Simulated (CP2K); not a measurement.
# Inner-shell spectrum of acetaldehyde, part 2 of 3

Wanted: line positions and strengths at the O K and C K edges of acetaldehyde.

CP2K 2026.2; core excitations of acetaldehyde by linear-response TDDFT with core-valence separation.

So far. Step 2 (Geometry): The optimisation converged. Bond lengths (Å): C1–C2 1.502, C2–O3 1.221, C–H 1.095 to 1.120. Step 4 (GW2X correction, O K edge): Against PBEh(45%) in aug-cc-pVTZ, the leading line moves by +3.23 eV, to 529.23 eV.

## (6) GW2X correction, C K edge

Level of this step: core excitations by linear-response TDDFT with core-valence separation, all-electron GAPW, PBEh(45%), GW2X correction of the core level (CP2K).

Changed: GW2X switched on. The orbitals of the earlier run with this functional and basis are copied in, so most of the SCF is skipped.

run.inp

```
&GLOBAL
  PROJECT mol
  RUN_TYPE ENERGY
  PRINT_LEVEL LOW
  PREFERRED_DIAG_LIBRARY SCALAPACK
&END GLOBAL
&FORCE_EVAL
  &DFT
    BASIS_SET_FILE_NAME EMSL_BASIS_SETS
    POTENTIAL_FILE_NAME POTENTIAL
    AUTO_BASIS RI_XAS MEDIUM
    CHARGE 0
    &MGRID
      CUTOFF 300
      REL_CUTOFF 50
      NGRIDS 5
    &END MGRID
    &QS
      METHOD GAPW
    &END QS
    &POISSON
      PERIODIC NONE
      PSOLVER WAVELET
    &END POISSON
    &SCF
      SCF_GUESS RESTART
      EPS_SCF 1.0E-07
      MAX_SCF 60
    &END SCF
    &XC
      &XC_FUNCTIONAL
        &HYB_GGA_XC_PBEH
          _BETA 0.45
        &END HYB_GGA_XC_PBEH
      &END XC_FUNCTIONAL
      &HF
        FRACTION 0.45
        &MEMORY
          MAX_MEMORY 3000
        &END MEMORY
      &END HF
    &END XC
    &XAS_TDP
      &DONOR_STATES
        DEFINE_EXCITED BY_INDEX
        ATOM_LIST 1 2
        STATE_TYPES 1s 1s
        N_SEARCH 3
        LOCALIZE
      &END DONOR_STATES
      TAMM_DANCOFF T
      N_EXCITED 30
      GRID C 150 200
      &KERNEL
        RI_REGION 3
        &XC_FUNCTIONAL
          &HYB_GGA_XC_PBEH
            _BETA 0.45
          &END HYB_GGA_XC_PBEH
        &END XC_FUNCTIONAL
        &EXACT_EXCHANGE
          FRACTION 0.45
        &END EXACT_EXCHANGE
      &END KERNEL
      &GW2X
      &END GW2X
    &END XAS_TDP
    &LOCALIZE
    &END LOCALIZE
  &END DFT
  &SUBSYS
    &CELL
      ABC 11 11 11
      PERIODIC NONE
    &END CELL
    &TOPOLOGY
      &CENTER_COORDINATES
      &END CENTER_COORDINATES
    &END TOPOLOGY
    &COORD
      C    -0.624165   -0.033161   -0.181071
      C     0.820344    0.019586    0.228484
      O     1.623480   -0.883918    0.054982
      H    -0.843383    0.797210   -0.870572
      H    -1.263311    0.121831    0.702362
      H    -0.860974   -0.991532   -0.655322
      H     1.148008    0.969984    0.721136
    &END COORD
    &KIND C
      BASIS_SET aug-cc-pVTZ
      POTENTIAL ALL
    &END KIND
    &KIND O
      BASIS_SET aug-cc-pVTZ
      POTENTIAL ALL
    &END KIND
    &KIND H
      BASIS_SET aug-cc-pVTZ
      POTENTIAL ALL
    &END KIND
  &END SUBSYS
&END FORCE_EVAL
```

Launch:

```console
OMP_NUM_THREADS=2 cp2k.psmp -i run.inp -o run.out
```

Numbers of over 12 decimals in the logs are rounded to 6 here.

What it wrote:

```text
 [... SCF ...]
 Total energy:                                              -153.717636
 [...]
  # Start of calculations for donor state of type 1s for atom   1 of kind C
    The following localized MO(s) have been associated with the donor state(s)
    based on the overlap with the components of a minimal STO basis:
                                             Spin   MO index     overlap(sum)
                                                1          3          1.00094
[...]
3                        0.009472
      Final GW2X shift for this donor MO (eV):   5.646120
    Calculations done:
    First singlet XAS excitation energy (eV):                286.975704
    Ionization potentials for XPS (GW2X):                    294.117452
  !===========================================================================!
  !     End of TDDFPT driven X-rays absorption spectroscopy calculations      !
  !===========================================================================!
 ENERGY| Total FORCE_EVAL ( QS ) energy [hartree]           -152.965616
```

Wall time 39 s (2 threads of Arm Neoverse V1, shared host); peak memory 3.1 GiB; 70 s of CPU time.

The closing ENERGY line (-152.966 Ha) differs from the SCF total energy (-153.718 Ha); it is printed after the GW2X step and isn't used here.

Against PBEh(45%) in aug-cc-pVTZ, the leading lines move by +5.27 eV (C1, to 289.72) and +5.65 eV (C2, to 286.98).

```csv
atom,GW2X shift (eV),core ionisation energy (eV),leading line (eV),term value (eV)
C1,5.27,291.37,289.72,1.65
C2,5.65,294.12,286.98,7.14
```

## (7) Another functional, O K edge

Changed: functional from PBEh(45%) to PBE.

run.inp

```
&GLOBAL
  PROJECT mol
  RUN_TYPE ENERGY
  PRINT_LEVEL LOW
  PREFERRED_DIAG_LIBRARY SCALAPACK
&END GLOBAL
&FORCE_EVAL
  &DFT
    BASIS_SET_FILE_NAME EMSL_BASIS_SETS
    POTENTIAL_FILE_NAME POTENTIAL
    AUTO_BASIS RI_XAS MEDIUM
    CHARGE 0
    &MGRID
      CUTOFF 300
      REL_CUTOFF 50
      NGRIDS 5
    &END MGRID
    &QS
      METHOD GAPW
    &END QS
    &POISSON
      PERIODIC NONE
      PSOLVER WAVELET
    &END POISSON
    &SCF
      SCF_GUESS ATOMIC
      EPS_SCF 1.0E-07
      MAX_SCF 60
    &END SCF
    &XC
      &XC_FUNCTIONAL
        &PBE
        &END PBE
      &END XC_FUNCTIONAL
    &END XC
    &XAS_TDP
      &DONOR_STATES
        DEFINE_EXCITED BY_INDEX
        ATOM_LIST 3
        STATE_TYPES 1s
        N_SEARCH 3
        LOCALIZE
      &END DONOR_STATES
      TAMM_DANCOFF T
      N_EXCITED 30
      GRID O 150 200
      &KERNEL
        RI_REGION 3
        &XC_FUNCTIONAL
          &PBE
          &END PBE
        &END XC_FUNCTIONAL
      &END KERNEL
    &END XAS_TDP
    &LOCALIZE
    &END LOCALIZE
  &END DFT
  &SUBSYS
    &CELL
      ABC 11 11 11
      PERIODIC NONE
    &END CELL
    &TOPOLOGY
      &CENTER_COORDINATES
      &END CENTER_COORDINATES
    &END TOPOLOGY
    &COORD
      C    -0.624165   -0.033161   -0.181071
      C     0.820344    0.019586    0.228484
      O     1.623480   -0.883918    0.054982
      H    -0.843383    0.797210   -0.870572
      H    -1.263311    0.121831    0.702362
      H    -0.860974   -0.991532   -0.655322
      H     1.148008    0.969984    0.721136
    &END COORD
    &KIND C
      BASIS_SET aug-cc-pVTZ
      POTENTIAL ALL
    &END KIND
    &KIND O
      BASIS_SET aug-cc-pVTZ
      POTENTIAL ALL
    &END KIND
    &KIND H
      BASIS_SET aug-cc-pVTZ
      POTENTIAL ALL
    &END KIND
  &END SUBSYS
&END FORCE_EVAL
```

What it wrote:

```text
 [... SCF ...]
 Total energy:                                              -153.703714
 [...]
  # Start of calculations for donor state of type 1s for atom   3 of kind O
    The following localized MO(s) have been associated with the donor state(s)
    based on the overlap with the components of a minimal STO basis:
                                             Spin   MO index     overlap(sum)
                                                1          1          1.00167
    The next best overlap for spin 1 is 0.00000 for MO with index    1
    Mulliken population analysis retricted to the associated MO(s) yields:
                                                  Spin  MO index     charge
                                                     1         1      1.002
    Calculations done:
    First singlet XAS excitation energy (eV):                508.772397
  !===========================================================================!
  !     End of TDDFPT driven X-rays absorption spectroscopy calculations      !
  !===========================================================================!
 ENERGY| Total FORCE_EVAL ( QS ) energy [hartree]           -153.703714
```

Elapsed: 23 s, on 2 threads; peak memory 1.1 GiB.

Against PBEh(45%) in aug-cc-pVTZ, the leading line moves by -17.23 eV, to 508.77 eV; the strength of O3's goes from 0.0481 to 0.0301. The next line of O3 over the strength cut lies 6.21 eV higher, against 6.64.

## (8) Another functional, C K edge

Changed: functional from PBEh(45%) to PBEh(60%).

run.inp

```
&GLOBAL
  PROJECT mol
  RUN_TYPE ENERGY
  PRINT_LEVEL LOW
  PREFERRED_DIAG_LIBRARY SCALAPACK
&END GLOBAL
&FORCE_EVAL
  &DFT
    BASIS_SET_FILE_NAME EMSL_BASIS_SETS
    POTENTIAL_FILE_NAME POTENTIAL
    AUTO_BASIS RI_XAS MEDIUM
    CHARGE 0
    &MGRID
      CUTOFF 300
      REL_CUTOFF 50
      NGRIDS 5
    &END MGRID
    &QS
      METHOD GAPW
    &END QS
    &POISSON
      PERIODIC NONE
      PSOLVER WAVELET
    &END POISSON
    &SCF
      SCF_GUESS ATOMIC
      EPS_SCF 1.0E-07
      MAX_SCF 60
    &END SCF
    &XC
      &XC_FUNCTIONAL
        &HYB_GGA_XC_PBEH
          _BETA 0.60
        &END HYB_GGA_XC_PBEH
      &END XC_FUNCTIONAL
      &HF
        FRACTION 0.6
        &MEMORY
          MAX_MEMORY 3000
        &END MEMORY
      &END HF
    &END XC
    &XAS_TDP
      &DONOR_STATES
        DEFINE_EXCITED BY_INDEX
        ATOM_LIST 1 2
        STATE_TYPES 1s 1s
        N_SEARCH 3
        LOCALIZE
      &END DONOR_STATES
      TAMM_DANCOFF T
      N_EXCITED 30
      GRID C 150 200
      &KERNEL
        RI_REGION 3
        &XC_FUNCTIONAL
          &HYB_GGA_XC_PBEH
            _BETA 0.60
          &END HYB_GGA_XC_PBEH
        &END XC_FUNCTIONAL
        &EXACT_EXCHANGE
          FRACTION 0.6
        &END EXACT_EXCHANGE
      &END KERNEL
    &END XAS_TDP
    &LOCALIZE
    &END LOCALIZE
  &END DFT
  &SUBSYS
    &CELL
      ABC 11 11 11
      PERIODIC NONE
    &END CELL
    &TOPOLOGY
      &CENTER_COORDINATES
      &END CENTER_COORDINATES
    &END TOPOLOGY
    &COORD
      C    -0.624165   -0.033161   -0.181071
      C     0.820344    0.019586    0.228484
      O     1.623480   -0.883918    0.054982
      H    -0.843383    0.797210   -0.870572
      H    -1.263311    0.121831    0.702362
      H    -0.860974   -0.991532   -0.655322
      H     1.148008    0.969984    0.721136
    &END COORD
    &KIND C
      BASIS_SET aug-cc-pVTZ
      POTENTIAL ALL
    &END KIND
    &KIND O
      BASIS_SET aug-cc-pVTZ
      POTENTIAL ALL
    &END KIND
    &KIND H
      BASIS_SET aug-cc-pVTZ
      POTENTIAL ALL
    &END KIND
  &END SUBSYS
&END FORCE_EVAL
```

What it wrote:

```text
 [... SCF ...]
 Total energy:                                              -153.725794
 [...]
  # Start of calculations for donor state of type 1s for atom   1 of kind C
    The following localized MO(s) have been associated with the donor state(s)
    based on the overlap with the components of a minimal STO basis:
                                             Spin   MO index     overlap(sum)
                                                1          3          1.00068
[...]
Mulliken population analysis retricted to the associated MO(s) yields:
                                                  Spin  MO index     charge
                                                     1         2      1.007
    Calculations done:
    First singlet XAS excitation energy (eV):                284.911816
  !===========================================================================!
  !     End of TDDFPT driven X-rays absorption spectroscopy calculations      !
  !===========================================================================!
 ENERGY| Total FORCE_EVAL ( QS ) energy [hartree]           -153.725794
```

It took 78 s on 2 threads; peak memory 2.8 GiB.

Against PBEh(45%) in aug-cc-pVTZ, the leading line moves by +3.58 eV, to 284.91 eV; the strength of C2's goes from 0.0721 to 0.0825. For C1 the rule picks another line of the list in the two runs, so no shift is given. The next line of C2 over the strength cut lies 5.97 eV higher, against 4.87.

## (9) Another basis, O K edge

Changed: basis from aug-cc-pVTZ to 6-31G*.

run.inp

```
&GLOBAL
  PROJECT mol
  RUN_TYPE ENERGY
  PRINT_LEVEL LOW
  PREFERRED_DIAG_LIBRARY SCALAPACK
&END GLOBAL
&FORCE_EVAL
  &DFT
    BASIS_SET_FILE_NAME EMSL_BASIS_SETS
    POTENTIAL_FILE_NAME POTENTIAL
    AUTO_BASIS RI_XAS MEDIUM
    CHARGE 0
    &MGRID
      CUTOFF 300
      REL_CUTOFF 50
      NGRIDS 5
    &END MGRID
    &QS
      METHOD GAPW
    &END QS
    &POISSON
      PERIODIC NONE
      PSOLVER WAVELET
    &END POISSON
    &SCF
      SCF_GUESS ATOMIC
      EPS_SCF 1.0E-07
      MAX_SCF 60
    &END SCF
    &XC
      &XC_FUNCTIONAL
        &HYB_GGA_XC_PBEH
          _BETA 0.45
        &END HYB_GGA_XC_PBEH
      &END XC_FUNCTIONAL
      &HF
        FRACTION 0.45
        &MEMORY
          MAX_MEMORY 3000
        &END MEMORY
      &END HF
    &END XC
    &XAS_TDP
      &DONOR_STATES
        DEFINE_EXCITED BY_INDEX
        ATOM_LIST 3
        STATE_TYPES 1s
        N_SEARCH 3
        LOCALIZE
      &END DONOR_STATES
      TAMM_DANCOFF T
      N_EXCITED 30
      GRID O 150 200
      &KERNEL
        RI_REGION 3
        &XC_FUNCTIONAL
          &HYB_GGA_XC_PBEH
            _BETA 0.45
          &END HYB_GGA_XC_PBEH
        &END XC_FUNCTIONAL
        &EXACT_EXCHANGE
          FRACTION 0.45
        &END EXACT_EXCHANGE
      &END KERNEL
    &END XAS_TDP
    &LOCALIZE
    &END LOCALIZE
  &END DFT
  &SUBSYS
    &CELL
      ABC 11 11 11
      PERIODIC NONE
    &END CELL
    &TOPOLOGY
      &CENTER_COORDINATES
      &END CENTER_COORDINATES
    &END TOPOLOGY
    &COORD
      C    -0.624165   -0.033161   -0.181071
      C     0.820344    0.019586    0.228484
      O     1.623480   -0.883918    0.054982
      H    -0.843383    0.797210   -0.870572
      H    -1.263311    0.121831    0.702362
      H    -0.860974   -0.991532   -0.655322
      H     1.148008    0.969984    0.721136
    &END COORD
    &KIND C
      BASIS_SET 6-31G*
      POTENTIAL ALL
    &END KIND
    &KIND O
      BASIS_SET 6-31G*
      POTENTIAL ALL
    &END KIND
    &KIND H
      BASIS_SET 6-31G*
      POTENTIAL ALL
    &END KIND
  &END SUBSYS
&END FORCE_EVAL
```

What it wrote:

```text
 [... SCF ...]
 Total energy:                                              -153.655388
 [...]
  # Start of calculations for donor state of type 1s for atom   3 of kind O
    The following localized MO(s) have been associated with the donor state(s)
    based on the overlap with the components of a minimal STO basis:
                                             Spin   MO index     overlap(sum)
                                                1          1          0.99860
    The next best overlap for spin 1 is 0.00000 for MO with index    1
    Mulliken population analysis retricted to the associated MO(s) yields:
                                                  Spin  MO index     charge
                                                     1         1      0.999
    Calculations done:
    First singlet XAS excitation energy (eV):                526.355567
  !===========================================================================!
  !     End of TDDFPT driven X-rays absorption spectroscopy calculations      !
  !===========================================================================!
 ENERGY| Total FORCE_EVAL ( QS ) energy [hartree]           -153.655388
```

Elapsed: 19 s, on 2 threads; peak memory 0.95 GiB; 30 s of CPU time.

Against PBEh(45%) in aug-cc-pVTZ, the leading line moves by +0.36 eV, to 526.36 eV. The next line of O3 over the strength cut lies 7.91 eV higher, against 6.64.

```csv
atom,energy (eV),states,"strength, one atom"
O3 (bonded to C),526.36,1,0.0467
,534.27,1,0.0053
,534.71,1,0.0125
,535.17,1,0.0022
```

(Continued in part 3 of 3.)

[Banner, clock and machine lines of the logs are left out without a mark of their own.]

[Logs are printed without paths, hosts, clocks, repeated set-up lines and the standing remarks that a program may print on its own settings, such as how far it seeks lower states.]

[Hosts, paths, dates, database ids (printed as entryN), source tags and the programs' standing remarks are cut or masked in the printed files.]
